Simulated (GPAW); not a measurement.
# Optical response of PtSe2 (Sudovikovite)

Aim: the dielectric function of PtSe2 (Sudovikovite), and the optical constants that follow from it. The cell comes from an older database entry, whose edges can differ from later determinations, mostly by under a per cent.

Method: DFT, LDA, plane-wave PAW (GPAW data sets), scalar-relativistic, RPA, optical limit, in GPAW 26.7.0.

The database entry behind the starting cell has ideal inner coordinates that were not refined, so it need not match the best structure at ambient conditions.

### 1. The structure

It takes space group P-3m1 (No. 164, trigonal). Conventional cell: a = 3.724 Å, b = 3.724 Å, c = 5.062 Å, α = 90.00°, β = 90.00°, γ = 120.00°. Nearest to Pt lie 6 Se at 2.49 Å. Nearest to Se lie 3 Pt at 2.49 Å. Farther neighbours and most contacts between anions are not listed.

As a file:

```cif
data_structure
_symmetry_space_group_name_H-M 'P-3m1'
_symmetry_Int_Tables_number 164
_cell_length_a 3.7240
_cell_length_b 3.7240
_cell_length_c 5.0620
_cell_angle_alpha 90.000
_cell_angle_beta 90.000
_cell_angle_gamma 120.000
_cell_volume 60.80
loop_
_atom_site_label
_atom_site_type_symbol
_atom_site_symmetry_multiplicity
_atom_site_Wyckoff_symbol
_atom_site_fract_x
_atom_site_fract_y
_atom_site_fract_z
_atom_site_occupancy
Pt1 Pt 1 a 0.00000 0.00000 0.00000 1
Se1 Se 2 d 0.66667 0.33333 0.75000 1
```

### 2. Ground state

First the ground state: is it a metal or has it a gap?

This step: DFT, LDA, plane-wave PAW (GPAW data sets), scalar-relativistic, ground state (GPAW 26.7.0).

Input file gs.py:

```python
from ase import Atoms
from ase.dft.bandgap import bandgap
from gpaw import GPAW, PW, FermiDirac

atoms = Atoms(['Pt', 'Se', 'Se'],
              cell=[[3.724000000004, 0.000000000000, 0.000000000000],
                    [-1.862000000002, 3.225078603697, 0.000000000000],
                    [0.000000000000, 0.000000000000, 5.062000000000]],
              scaled_positions=[[0.000000000000, 0.000000000000, 0.000000000000],
                                [0.666666666667, 0.333333333333, 0.750000000000],
                                [0.333333333333, 0.666666666667, 0.250000000000]],
              pbc=[True, True, True])
atoms.calc = GPAW(mode=PW(450), xc='LDA', kpts={'size': (9, 9, 5), 'gamma': True},
                  occupations=FermiDirac(0.05), maxiter=150, txt='gs.txt')
print('energy (eV)', atoms.get_potential_energy())
print('Fermi level (eV)', atoms.calc.get_fermi_level())
print('valence electrons', atoms.calc.get_number_of_electrons())
print('gap (eV)', bandgap(atoms.calc, output=None)[0])
print('direct gap (eV)', bandgap(atoms.calc, direct=True, output=None)[0])
atoms.calc.write('gs.gpw')
```

Launch:

```console
OMP_NUM_THREADS=1 python gs.py
```

Numbers of over 12 decimals in the logs are rounded to 6 here.

Log:

```text
__  _  _
 | _ |_)|_||  |
 |__||  | ||/\| - 26.7.0

Versions:
  Python: 3.12.14
  ASE:    3.29.0
  Numpy:  2.5.5
  Scipy:  1.18.1
  Libxc:  7.0.0

Input parameters:
  mode=PW(ecut=450.000000),
  kpts=MonkhorstPack(size=(9, 9, 5), gamma=True),
  maxiter=150,
  occupations=Occupations(name='fermi-dirac', width=0.05, fixmagmom=False),
  xc=XC(name='LDA')

Diagonalizing LCAO Hamiltonian
Converting LCAO to pw mode

            Se

        Se

       Pt

Atoms  # Å, Bohr magnetons
|   | symbol |         x |        y |        z |    initial magnetic moments |
| 0 |     Pt |  0.000000 | 0.000000 | 0.000000 | ( 0.0000,  0.0000,  0.0000) |
| 1 |     Se |  1.862000 | 1.075026 | 3.796500 | ( 0.0000,  0.0000,  0.0000) |
| 2 |     Se | -0.000000 | 2.150052 | 1.265500 | ( 0.0000,  0.0000,  0.0000) |

Unit cell  # Å
| periodic |         x |        y |        z |  lengths |     angles |
|      yes |  3.724000 | 0.000000 | 0.000000 | 3.724000 |  90.000000 |
|      yes | -1.862000 | 3.225079 | 0.000000 | 3.724000 |  90.000000 |
|      yes |  0.000000 | 0.000000 | 5.062000 | 5.062000 | 120.000000 |

Number of symmetries: 12
Symmetry operations  # r_c * U_cc + t_c -> r_c
|    | kind |            matrix            |
|  0 |  σ   |  1, 1, 0,  0,-1, 0,  0, 0, 1 |
|  1 |  S6  |  1, 1, 0, -1, 0, 0,  0, 0,-1 |
|  2 |  E   |  1, 0, 0,  0, 1, 0,  0, 0, 1 |
|  3 |  C2  |  1, 0, 0, -1,-1, 0,  0, 0,-1 |
|  4 |  C2  |  0, 1, 0,  1, 0, 0,  0, 0,-1 |
|  5 |  C3  |  0, 1, 0, -1,-1, 0,  0, 0, 1 |
|  6 |  S6  |  0,-1, 0,  1, 1, 0,  0, 0,-1 |
|  7 |  σ   |  0,-1, 0, -1, 0, 0,  0, 0, 1 |
|  8 |  σ   | -1, 0, 0,  1, 1, 0,  0, 0, 1 |
|  9 |  i   | -1, 0, 0,  0,-1, 0,  0, 0,-1 |
| 10 |  C3  | -1,-1, 0,  1, 0, 0,  0, 0, 1 |
| 11 |  C2  | -1,-1, 0,  0, 1, 0,  0, 0,-1 |

BZ-sampling:
  Number of BZ points: 405
  Number of IBZ points: 50

  Monkhorst-Pack size: [9, 9, 5]
  Monkhorst-Pack shift: [0, 0, 0]

K-points  # in reciprocal-cell coordinates
|     |                                coordinates |     weight |
|   0 | (  0.00000000,   0.00000000,   0.00000000) | 0.00246914 |
|   1 | (  0.00000000,   0.00000000,   0.20000000) | 0.00493827 |
|   2 | (  0.00000000,   0.00000000,   0.40000000) | 0.00493827 |
|   3 | (  0.11111111,   0.00000000,  -0.40000000) | 0.01481481 |
|   4 | (  0.11111111,   0.00000000,  -0.20000000) | 0.01481481 |
|   5 | (  0.11111111,   0.00000000,   0.00000000) | 0.01481481 |
|   6 | (  0.11111111,   0.00000000,   0.20000000) | 0.01481481 |
|   7 | (  0.11111111,   0.00000000,   0.40000000) | 0.01481481 |
|   8 | (  0.22222222,  -0.11111111,   0.00000000) | 0.01481481 |
|   9 | (  0.22222222,  -0.11111111,   0.20000000) | 0.02962963 |
| ... |                                            |            |
|  49 | (  0.44444444,   0.44444444,   0.40000000) | 0.02962963 |

Plane wave coefficients: 1338
Cutoff: 450.000000 eV

Spin-components: 1 (collinear spins)
Bands:           20
Projectors:      16
Spin-degeneracy: 2
Datatype:        complex128

Parallelization:
  kpt:    1
  domain: 1
  band:   1

Density:
  Valence electrons: 28.0
  Components: 1
  Grid points: [20 20 25]
  Charge: 0.0  # |e|

Potential:
  Grid points: [20 20 25]

species:
  Pt:
    name:    Platinum
    id:
    Z:       78.0
    valence: 16
    core:    62
    charge:  0.0  # [|e|]
    compensation charges:
      type: gauss
      rc: 0.41  # [Å]
      lmax: 2
    cutoffs:
      filter: 2.26  # [Å]
      core: 2.26  # [Å]
    projectors
    | kind |    occ | energy [eV] | rcut [Å] |
    |   6s |  1.000 |      -5.930 |    1.307 |
    |   5p |  6.000 |     -56.318 |    1.371 |
    |   6p |  0.000 |      -0.962 |    1.371 |
    |   5d |  9.000 |      -6.387 |    1.307 |
    |    s |        |      21.281 |    1.307 |
    |    d |        |      20.825 |    1.307 |

    Using partial waves for Pt as LCAO basis

  Se:
    name:    Selenium
    id:
    Z:       34.0
    valence: 6
    core:    28
    charge:  0.0  # [|e|]
    compensation charges:
      type: gauss
      rc: 0.27  # [Å]
      lmax: 2
    cutoffs:
      filter: 1.77  # [Å]
      core: 2.67  # [Å]
    projectors
    | kind |    occ | energy [eV] | rcut [Å] |
    |   4s |  2.000 |     -17.472 |    0.847 |
    |   4p |  4.000 |      -6.656 |    1.005 |
    |    s |        |       9.739 |    0.847 |
    |    p |        |      20.555 |    1.005 |
    |    d |        |       0.000 |    0.847 |

    Using partial waves for Se as LCAO basis

Reference energy: -632131.096150  # eV

eigensolver:
  PPCG
  Converge bands: occupied
  niter=2

density mixing:
  MSR1-Mixer
  Pratt-step length: 0.05
  Maximum mixing coefficient: 0.75
  Old densities: 10
  SVD Regularization: 0.005
  Good broyden scale: 1.0
  Trust region scale: 1.0
  Backstep threshold: 4.0
  History deletion threshold: 6.0
  Fourier metric: weight=20.0, sigma=0.015

occupation numbers:
  Fermi-Dirac:
    width: 0.0500  # eV

poisson solver:
  ecut: 3600.000000  # eV

xc functional:
  name: None

convergence criteria:
- Maximum [total energy] change in last 3 cyles: 0.0005 eV / valence electron
- Maximum integral of absolute [dens]ity change: 0.0001 electrons / valence electron
- Maximum integral of absolute [eigenst]ate change: 4e-08 eV^2 / valence electron
maximum number of iterations: 150

SCF iterations
|iter     |      energy | eigst |  dens |
|iter:   1||  -18.420757 | +0.20 |       |
|iter:   2||  -18.086470 | -1.87 | -1.13 |
|iter:   3||  -17.485227 | -1.44 | -1.20 |
|iter:   4||  -17.443559 | -2.88 | -1.63 |
|iter:   5||  -17.421987 | -3.25 | -1.88 |
|iter:   6||  -17.421295 | -4.45 | -2.64 |
|iter:   7||  -17.421244c| -5.38 | -3.16 |
|iter:   8||  -17.421251c| -6.56 | -3.91 |
|iter:   9||  -17.421252c| -7.73c| -4.62c|

Converged in 9 steps
SCF loop duration: 18.052 s (2.006 s/step)
Energy contributions relative to reference atoms: (reference = -632131.096150)

Energy contributions:
  Kinetic:           7.485895
  Coulomb:          -8.632955
  Zero:             -0.620021
  External:          0.000000
  Xc:              -15.650463
  Entropy:          -0.007417
  Spinorbit:         0.000000
  ----------------------------
  Free energy:     -17.424961
  Extrapolated:    -17.421252

dipole moment: (-6.436203, -11.147830, -17.497346)  # |e|*Ang

Fermi level: 8.057
Eigenvalues  # (at kpt = [0.000, 0.000, 0.000])
| band index |      eig [eV] | occ [0-2] |
|          0 |       -45.842 |     2.000 |
|        ... |               |           |
|          5 |         0.859 |     2.000 |
|          6 |         1.569 |     2.000 |
|          7 |         1.569 |     2.000 |
|          8 |         4.033 |     2.000 |
|          9 |         4.034 |     2.000 |
|         10 |         5.485 |     2.000 |
|         11 |         6.989 |     2.000 |
|         12 |         6.989 |     2.000 |
|         13 |         8.450 |     0.001 |
|         14 |         9.486 |     0.000 |
|         15 |         9.486 |     0.000 |
|         16 |        11.572 |     0.000 |
|         17 |        12.076 |     0.000 |
|         18 |        15.332 |     0.000 |
|         19 |        15.332 |     0.000 |

No gap
No difference between direct/indirect transitions

--- standard output ---
energy (eV) -17.421252
Fermi level (eV) 8.057018
valence electrons 28.0
gap (eV) 0.0
direct gap (eV) 0.0
```

Elapsed: 20 s, on 1 thread of Arm Neoverse V1, shared host; peak memory 0.16 GiB.

Numbers from this step:

| Quantity | Value |
| --- | --- |
| energy | -17.42 eV |
| Fermi energy | 8.057 eV |
| electrons | 28 |

There are states at the Fermi level within the smearing, so the occupations stay smeared and the carriers get a Drude term.

### 3. Bands for the response

The response needs many more empty bands than the density does.

This step: DFT, LDA, plane-wave PAW (GPAW data sets), scalar-relativistic, bands at fixed density (GPAW 26.7.0).

Input file nscf.py:

```python
from ase.dft.bandgap import bandgap
from gpaw import GPAW, FermiDirac

calc = GPAW('gs.gpw').fixed_density(kpts={'size': (18, 18, 12), 'gamma': True}, nbands=51, convergence={'bands': 45},
                                    occupations=FermiDirac(0.05), txt='nscf.txt')
print('gap (eV)', bandgap(calc, output=None)[0])
print('direct gap (eV)', bandgap(calc, direct=True, output=None)[0])
print('top band over the Fermi level (eV)', min(calc.get_eigenvalues(kpt=k)[44] for k in range(len(calc.get_ibz_k_points()))) - calc.get_fermi_level())
calc.write('full.gpw', mode='all')
```

Launch:

```console
OMP_NUM_THREADS=1 python nscf.py
```

Log:

```text
Diagonalizing LCAO Hamiltonian
Converting LCAO to pw mode
convergence criteria:
- Maximum integral of absolute [eigenst]ate change: 4e-08 eV^2 / valence electron
maximum number of iterations: 150

SCF iterations
|iter     |      energy | eigst |  dens |
|iter:   1||             | +3.43 |       |
|iter:   2||             | +2.11 |       |
|iter:   3||             | +1.11 |       |
|iter:   4||             | -0.06 |       |
|iter:   5||             | -1.01 |       |
|iter:   6||             | -1.93 |       |
|iter:   7||             | -2.68 |       |
|iter:   8||             | -3.56 |       |
|iter:   9||             | -4.32 |       |
|iter:  10||             | -5.18 |       |
|iter:  11||             | -5.90 |       |
|iter:  12||             | -6.66 |       |
|iter:  13||             | -7.24 |       |
|iter:  14||             | -7.74c|       |
SCF steps: 14
  __  _  _
 | _ |_)|_||  |
 |__||  | ||/\| - 26.7.0

Versions:
  Python: 3.12.14
  ASE:    3.29.0
  Numpy:  2.5.5
  Scipy:  1.18.1
  Libxc:  7.0.0

Input parameters:
  mode=PW(ecut=450.000000),
  convergence={'bands': 45},
  gpts=array([20, 20, 25]),
  kpts=MonkhorstPack(size=(18, 18, 12), gamma=True),
  maxiter=150,
  nbands=51,
  occupations=Occupations(name='fermi-dirac', width=0.05, fixmagmom=False),
  parallel={},
  xc=XC(name='LDA')

--- standard output ---
gap (eV) 0.0
direct gap (eV) 0.0
top band over the Fermi level (eV) 28.062069
```

Elapsed: 9 min, on 1 thread; peak memory 0.7 GiB.

(Continued in part 2 of 2.)

[Machine, clock and banner lines and Python warnings are left out of the logs.]

[Logs are printed without paths, hosts, clocks, repeated set-up lines and the standing remarks that a program may print on its own settings, such as how far it seeks lower states.]

[Hosts, paths, dates, database ids (printed as entryN), source tags and the programs' standing remarks are cut or masked in the printed files.]
